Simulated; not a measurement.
**From PBE to G0W0: SnH5CN2Cl3 (CH(NH2)2SnCl3)**

Aim: the quasiparticle gap of SnH5CN2Cl3 (CH(NH2)2SnCl3), starting from PBE.

Program: an electronic-structure code. Level of theory: PBE, then G0W0 on it, plane waves, PAW. Results are calculated unless marked as measured.

The structure was built from a prototype and need not be the compound's stable phase.

### 1. Set-up

The cell holds 12 atoms: 1 C, 5 H, 2 N, 1 Sn and 3 Cl. Cell: a = 5.779 Å, b = 5.903 Å, c = 5.779 Å, α = 91.1°, β = 79.3°, γ = 88.9°.

The structure was relaxed with PBE-D3(BJ). The runs that relaxed it are not among those shown. The default PAW set here is soft_2. Its files were made with PBE.

### 2. Bands along the symmetry lines

Levels along a band path and on the mesh show where this functional puts the band edges.

This step: DFT, PBE, plane waves, PAW.

File input.yaml:

```yaml
crystal:
  lattice:
    - [5.7534106094, 0.0565224382, 0.5406424778]
    - [0.0565224382, 5.90242698, -0.0568665485]
    - [0.5406424778, -0.0568665485, 5.7531585966]
  atoms:
    - { symbol: C, position: [-0.0191334501, 0.9431655685, 0.0184933553] }
    - { symbol: H, position: [-0.0739214706, 0.7735878585, 0.0726635793] }
    - { symbol: "N", position: [0.8811961059, 0.0386980002, 0.8576262367] }
    - { symbol: "N", position: [0.1416099037, 0.0379622342, 0.1189826655] }
    - { symbol: H, position: [0.7609904345, 0.9535642949, -0.2176228289] }
    - { symbol: H, position: [0.2163219181, 0.9521680437, 0.2390893465] }
    - { symbol: H, position: [0.9293553354, 0.1943144251, 0.7901437977] }
    - { symbol: H, position: [0.2096843313, 0.1934640174, 1.071221361] }
    - { symbol: Sn, position: [0.4858416495, 0.492158811, 0.5139655596] }
    - { symbol: Cl, position: [0.4401893673, 0.5023865847, -0.0302046197] }
    - { symbol: Cl, position: [0.4967408958, -0.068976636, 0.5034459874] }
    - { symbol: Cl, position: [0.0299730751, 0.5030263699, 0.5592068357] }
kpoints:
  mp_grid: { grid: [4, 4, 4] }
  band_path:
    path:
      - [[0.0, 0.0, 0.0], [0.5, 0.0, 0.0], [0.5, 0.5, 0.0], [0.0, 0.0, 0.0], [0.5, 0.5, 0.5], [0.5, 0.0, 0.0]]
      - [[0.5, 0.5, 0.0], [0.5, 0.5, 0.5]]
    npoints: 10
hamiltonian:
  xc: pbe
scf:
  occupations: { method: fermi_dirac, width: 0.02 }
  n_extra_bands: 8
output:
  eigenvalues: true
  write_density: true
  write_potential: true
  elf: true
  volumetric_format: npy
```

Run with:

```console
$ dft run input.yaml --threads 3 --pin off --max-ram 92160MiB --backend cuda --events-out ev --progress --plain --runs-dir out --devices 1 --max-vram 13GiB  # rebuilt from the run's record
```

Numbers of over 12 decimals in the logs are rounded to 6 here.

What it wrote:

```text
scf.n_extra_bands = 8 over 27 filled bands (N_el = 54.0): the run solves 35 bands
GPUs: using 1 of 1 available (devices: 1).
Engine: dft, x86_64-unknown-linux-gnu
Pseudopotentials: kind: paw
Pseudopotential: C, paw, valence charge 4, recommended cutoff 420 eV (normal), C.paw
Pseudopotential: H, paw, valence charge 1, recommended cutoff 420 eV (normal), H.paw
Pseudopotential: N, paw, valence charge 5, recommended cutoff 420 eV (normal), N.paw
Pseudopotential: Sn, paw, valence charge 14, recommended cutoff 420 eV (normal), Sn.paw
Pseudopotential: Cl, paw, valence charge 7, recommended cutoff 420 eV (normal), Cl.paw
Functional definition: PBE
  parameter kappa = 0.804
  parameter beta = 0.066725
  exchange = pbe_x(kappa = kappa, mu = beta*pi^2/3)
  correlation = pbe_c(beta = beta)
device memory: the entry about to start is reckoned to put 3.4 GiB on a device that reports 59.5 GiB free (of which the cap on the GPU budget leaves the run 13.0 GiB)
GPU FFT provider: cuFFT
GPU libraries: cuBLAS 13.8.2, cuFFT 12.4.0, cuSOLVER 12.3.4
Crystal: 12 atoms, lattice volume = 193.606 Å³
Basis set: ecut = 420 eV, 3787 PW (Γ)
Bands: 35, of which v1, the nominal top of the filled ones, is band 27 counted from 1 (26 counted from 0)
Symmetry: 1 space group operations
Space group: P1 (ITA 1), of the structure as read, at distance tolerance 5.8e-5 Å
k-points: 36 of 64 (time reversal used)
Non-local potential: C, projectors of the file, l = 0: 2, l = 1: 2, l = 2: 1
Non-local potential: H, projectors of the file, l = 0: 2, l = 1: 1
Non-local potential: N, projectors of the file, l = 0: 2, l = 1: 2, l = 2: 1
Non-local potential: Sn, projectors of the file, l = 0: 2, l = 1: 2, l = 2: 2, l = 3: 2
Non-local potential: Cl, projectors of the file, l = 0: 2, l = 1: 2, l = 2: 2
PAW form: soft (Blöchl's): semilocal exchange-correlation on the pseudo side does not see the compensation charge
PAW one-centre angular grid: C, 110 points (default); XC on 64 Gauss nodes
PAW one-centre angular grid: H, 110 points (default); XC on 64 Gauss nodes
PAW one-centre angular grid: N, 110 points (default); XC on 64 Gauss nodes
PAW one-centre angular grid: Sn, 590 points (default); XC on 64 Gauss nodes
PAW one-centre angular grid: Cl, 110 points (default); XC on 64 Gauss nodes
Initial density: superposition of atomic densities (neutral atoms: chi_scale 0, normalization atom), corrected by the library's trained network
Initial wavefunctions: pseudopotential atomic-orbital guess
GPU buffer pool allocated for 64000 grid points (all kernels)
GPU transforms: local potential and band sums: pruned to the plane-wave sphere, on 40×40×40
Functional: x = pbe(κ = 0.804, μ = 0.219515), c = pbe(β = 0.066725)
SCF iter   1: F=—  HF=-10367.778388 eV  |F-HF|=—  |Δ(HF+E_count)|=         —  Δρ=3.29e-3  dr2=3.51e-2  ethr=1.77e-3  ⟨swp⟩=8.3  Hψ=6546  notcnv=0  defer=2
preconditioner: auto → Resta (q_TF=auto, 2.205 Å⁻¹)  ε∞=3.1  [insulator: Δε(μ)=2.381 eV  Ē_g=11.868 eV  σ=0.020 eV  W_gap=1.00  n_scr=28 (ndim 8)  ℏωp=17.3 eV  f_vac=0.098  D(μ)=0.00/eV (n_scr^D=0)  ε∞_Penn≈3.1]
SCF iter   2: F=—  HF=-10367.768584 eV  |F-HF|=—  |Δ(HF+E_count)|=   9.80e-3  Δρ=1.52e-3  dr2=8.98e-3  ethr=6.49e-5  ⟨swp⟩=2.5  Hψ=2246  notcnv=0  defer=120
SCF iter   3: F=—  HF=-10367.765638 eV  |F-HF|=—  |Δ(HF+E_count)|=   2.95e-3  Δρ=6.12e-4  dr2=1.36e-3  ethr=1.66e-5  ⟨swp⟩=2.1  Hψ=1926  notcnv=0  defer=120
SCF iter   4: F=—  HF=-10367.765361 eV  |F-HF|=—  |Δ(HF+E_count)|=   2.78e-4  Δρ=3.18e-4  dr2=2.13e-4  ethr=2.51e-6  ⟨swp⟩=2.0  Hψ=2046  notcnv=0  defer=120
SCF iter   5: F=—  HF=-10367.765356 eV  |F-HF|=—  |Δ(HF+E_count)|=   4.97e-6  Δρ=9.11e-5  dr2=1.65e-5  ethr=3.95e-7  ⟨swp⟩=2.1  Hψ=1833  notcnv=0  defer=120
SCF iter   6: F=—  HF=-10367.765363 eV  |F-HF|=—  |Δ(HF+E_count)|=   7.56e-6  Δρ=1.88e-5  dr2=8.13e-7  ethr=3.06e-8  ⟨swp⟩=2.0  Hψ=1722  notcnv=0  defer=120
SCF iter   7: F=—  HF=-10367.765364 eV  |F-HF|=—  |Δ(HF+E_count)|=   1.08e-6  Δρ=9.05e-6  dr2=1.70e-7  ethr=1.85e-10  ⟨swp⟩=10.6  Hψ=5267  notcnv=0
SCF iter   8: F=-10367.765364 eV  HF=-10367.765364 eV  |F-HF|=3.00e-8  |Δ(HF+E_count)|=   5.18e-8  Δρ=5.22e-6  dr2=5.28e-8  ethr=1.85e-10  ⟨swp⟩=4.0  Hψ=3230  notcnv=0
SCF 1 converged in 8 iterations: F = -10367.765364 eV  dr2 = 5.28e-8
  greatest PAW one-centre occupation: 0.993 electrons in one spin orbital (limit 2), on the Sn atom at site 8 (counted from 0), in its partial waves of l = 2
device memory: the entry about to start is reckoned to put 2.3 GiB on a device that reports 62.4 GiB free (of which the cap on the GPU budget leaves the run 13.0 GiB)
NSCF: frozen V_eff on 62 k-points
SCF converged after 8 iterations
Free energy (F): -10367.765364 eV
Harris-Foulkes:  -10367.765364 eV  (|F-HF|=3.00e-8)
Internal energy: -10367.765364 eV  (E = F + TS)
E sigma→0 (E₀):  -10367.765364 eV
Fermi energy:    3.415329 eV
--- Per-component energies (eV) ---
  E_band       = -410.342358
  E_kinetic    = 1090.006042
  E_local      = -3277.515486  (includes V_loc(G=0)·N_el)
  E_nonlocal   = 180.481506
  E_hartree    = 1357.061073
  E_xc         = -914.340340
  E_vxc        = -727.795433  (∫ρ·V_xc dr)
  E_paw        = -6468.562501  (= ΣΔE_a)
  E_vpaw       = -389.635543  (= ΣTr[D̂ρ^β])
  E_aug_tail   = -0.005901  (compensation charges beyond the density's cutoff)
  E_ewald      = -2334.889756
  E_smearing   = -0.000000  (= −TS)
  E_closure    = -0.000000  (closes the sum)
  Σ components = -10367.765364   (vs F -10367.765364, Δ=0.00e0)
--- Band table (eV; the first three rows and the last of 36) ---
  k-point 0: bands = [... 23 lower, 0.0886, 0.1676, 0.2011, 0.6091, 5.6107, 6.7033, 7.3982, 7.7759, ... 4 higher]
  k-point 1: bands = [... 23 lower, 0.0609, 0.1774, 0.2858, 0.7394, 5.6037, 6.3228, 7.1573, 7.4650, ... 4 higher]
  k-point 2: bands = [... 23 lower, 0.0861, 0.2000, 0.3697, 1.0746, 5.3397, 5.5913, 7.1360, 7.5074, ... 4 higher]
  k-point 35: bands = [... 23 lower, 0.2964, 0.4013, 0.4835, 2.2398, 4.5909, 4.8205, 5.1614, 5.5900, ... 4 higher]
```

Run time: 9.9 s. Hardware: 1 × NVIDIA H100 80GB HBM3 (shared by 6 runs) with 3 threads of AMD EPYC 7R13 (Zen 3), shared host; peak memory 1 GiB; 9.1 s of CPU time.

The column dr2 measures how far the density is from self-consistency, as an energy; F and HF (Harris–Foulkes) agree once it is small.

This step gave:

```yaml
filled_bands: 27
gap: 2.351 eV
valence_top_at: R
conduction_bottom_at: R
least_direct_gap: 2.351 eV
```

Over mesh and path the gap is 2.351 eV, direct, at k = (0.500, 0.500, 0.500).

The electronic bands at the labelled points (eV, zero at the top of the highest nominally filled band):

```
    point  band 24  band 25  band 26  band 27  band 28  band 29  band 30  band 31
        Γ    -2.15    -2.07    -2.04    -1.63     3.37     4.46     5.16     5.54
  halfway    -2.18    -2.06    -1.95    -1.50     3.37     4.08     4.92     5.23
        X    -2.15    -2.04    -1.87    -1.16     3.10     3.35     4.90     5.27
  halfway    -2.16    -1.95    -1.85    -0.91     2.93     3.37     3.95     4.91
        M    -2.18    -1.94    -1.78    -0.44     2.73     2.85     3.39     4.79
  halfway    -2.21    -1.98    -1.90    -1.27     3.37     3.89     4.12     4.97
        Γ    -2.15    -2.07    -2.04    -1.63     3.37     4.46     5.16     5.54
  halfway    -2.04    -1.95    -1.86    -1.00     3.33     3.46     3.86     4.56
        R    -1.94    -1.84    -1.76     0.00     2.35     2.58     2.92     3.35
  halfway    -2.02    -1.92    -1.72    -0.73     2.79     3.32     3.71     4.16
        X    -2.15    -2.04    -1.87    -1.16     3.10     3.35     4.90     5.27
jump to M    -2.18    -1.94    -1.78    -0.44     2.73     2.85     3.39     4.79
  halfway    -2.01    -1.86    -1.80    -0.28     2.55     2.69     3.33     3.98
        R    -1.94    -1.84    -1.76     0.00     2.35     2.58     2.92     3.35
```

ELF in the bc plane of the conventional cell at fractional x = 0.486, with atoms of C and N and H and Sn and Cl within 0.2 Å of it. It is the smooth field of the valence electrons, not physical close to the nuclei.

Ten even steps from '0' (0.00) to '9' (0.98), each cell a mean:
```
8885127863675674478402788
7652003676752367774101467
2210001478730158862000122
2110000267520047741000012
4432000013200012210001344
3443100000000000000002343
0232100000000000000002331
0032100000000000000002320
0132100000000000000001320
2221000000001100000001222
2211000000147620000000122
5431000000389961000000245
8864100100389961011002578
7886216742368752367314787
4786239985652465699714886
6886149985773586699714887
```
Columns run along b (8.9 Å), rows up along c (5.9 Å), edges of the conventional cell, whose origin can differ from the input's. Atoms in or near the plane, at fractional coordinates: C at (0.50, 0.06), N at (0.37, 0.96), N at (0.63, 0.96), H at (0.27, 0.05), H at (0.73, 0.05), Sn at (0.00, 0.51), Cl at (0.00, 0.07).

Valence density in the bc plane of the conventional cell at fractional x = 0.486, with atoms of C and N and H and Sn and Cl within 0.2 Å of it. It is the smooth field of the valence electrons, not physical close to the nuclei.

Values in e/Å³, 9 rows by 16 columns, each cell a mean:
```
 1  0  0  0  1  3  3  1  1  2  3  1  0  0  0  1
 0  0  0  0  0  1  1  0  0  0  1  0  0  0  0  0
 0  0  0  0  0  0  0  0  0  0  0  0  0  0  0  0
 4  1  0  0  0  0  0  0  0  0  0  0  0  0  0  3
10  2  0  0  0  0  0  0  0  0  0  0  0  0  1  7
 2  0  0  0  0  0  0  0  0  0  0  0  0  0  0  1
 0  0  0  0  0  0  0  0  0  0  0  0  0  0  0  0
 1  1  0  0  0  0  0  1  1  0  0  0  0  0  1  1
 1  1  0  0  1  2  2  2  2  2  2  2  0  0  1  1
```
Columns run along b (8.9 Å), rows up along c (5.9 Å), edges of the conventional cell, whose origin can differ from the input's. Atoms in or near the plane, at fractional coordinates: C at (0.50, 0.06), N at (0.37, 0.96), N at (0.63, 0.96), H at (0.27, 0.05), H at (0.73, 0.05), Sn at (0.00, 0.51), Cl at (0.00, 0.07).

(Part 1 of 2 ends here.)

[Paths, hosts, dates, memory and timing lines, banners, echoed tables and standing remarks are left out of the program output.]

[Logs are printed without paths, hosts, clocks, repeated set-up lines and the standing remarks that a program may print on its own settings, such as how far it seeks lower states.]

[Runs of the session that timed out or met a known fault of the program may be left out.]

[Cells called generated may have been cut or substituted from an entry of the Crystallography Open Database or the Materials Project.]

[Hosts, paths, dates, database ids (printed as entryN), source tags and the programs' standing remarks are cut or masked in the printed files.]

[Where an RPA ε∞ is given, it is that of the G0W0 mesh and is not shown converged in it. Names of k-points follow the symmetry that the program found, which can be lower than the space group named. Band edges on a path are those of the sampled points; other points can move an edge, and change direct to indirect where valleys lie close.]

[Hybrid gaps are those of their k-mesh and are not shown converged in it.]
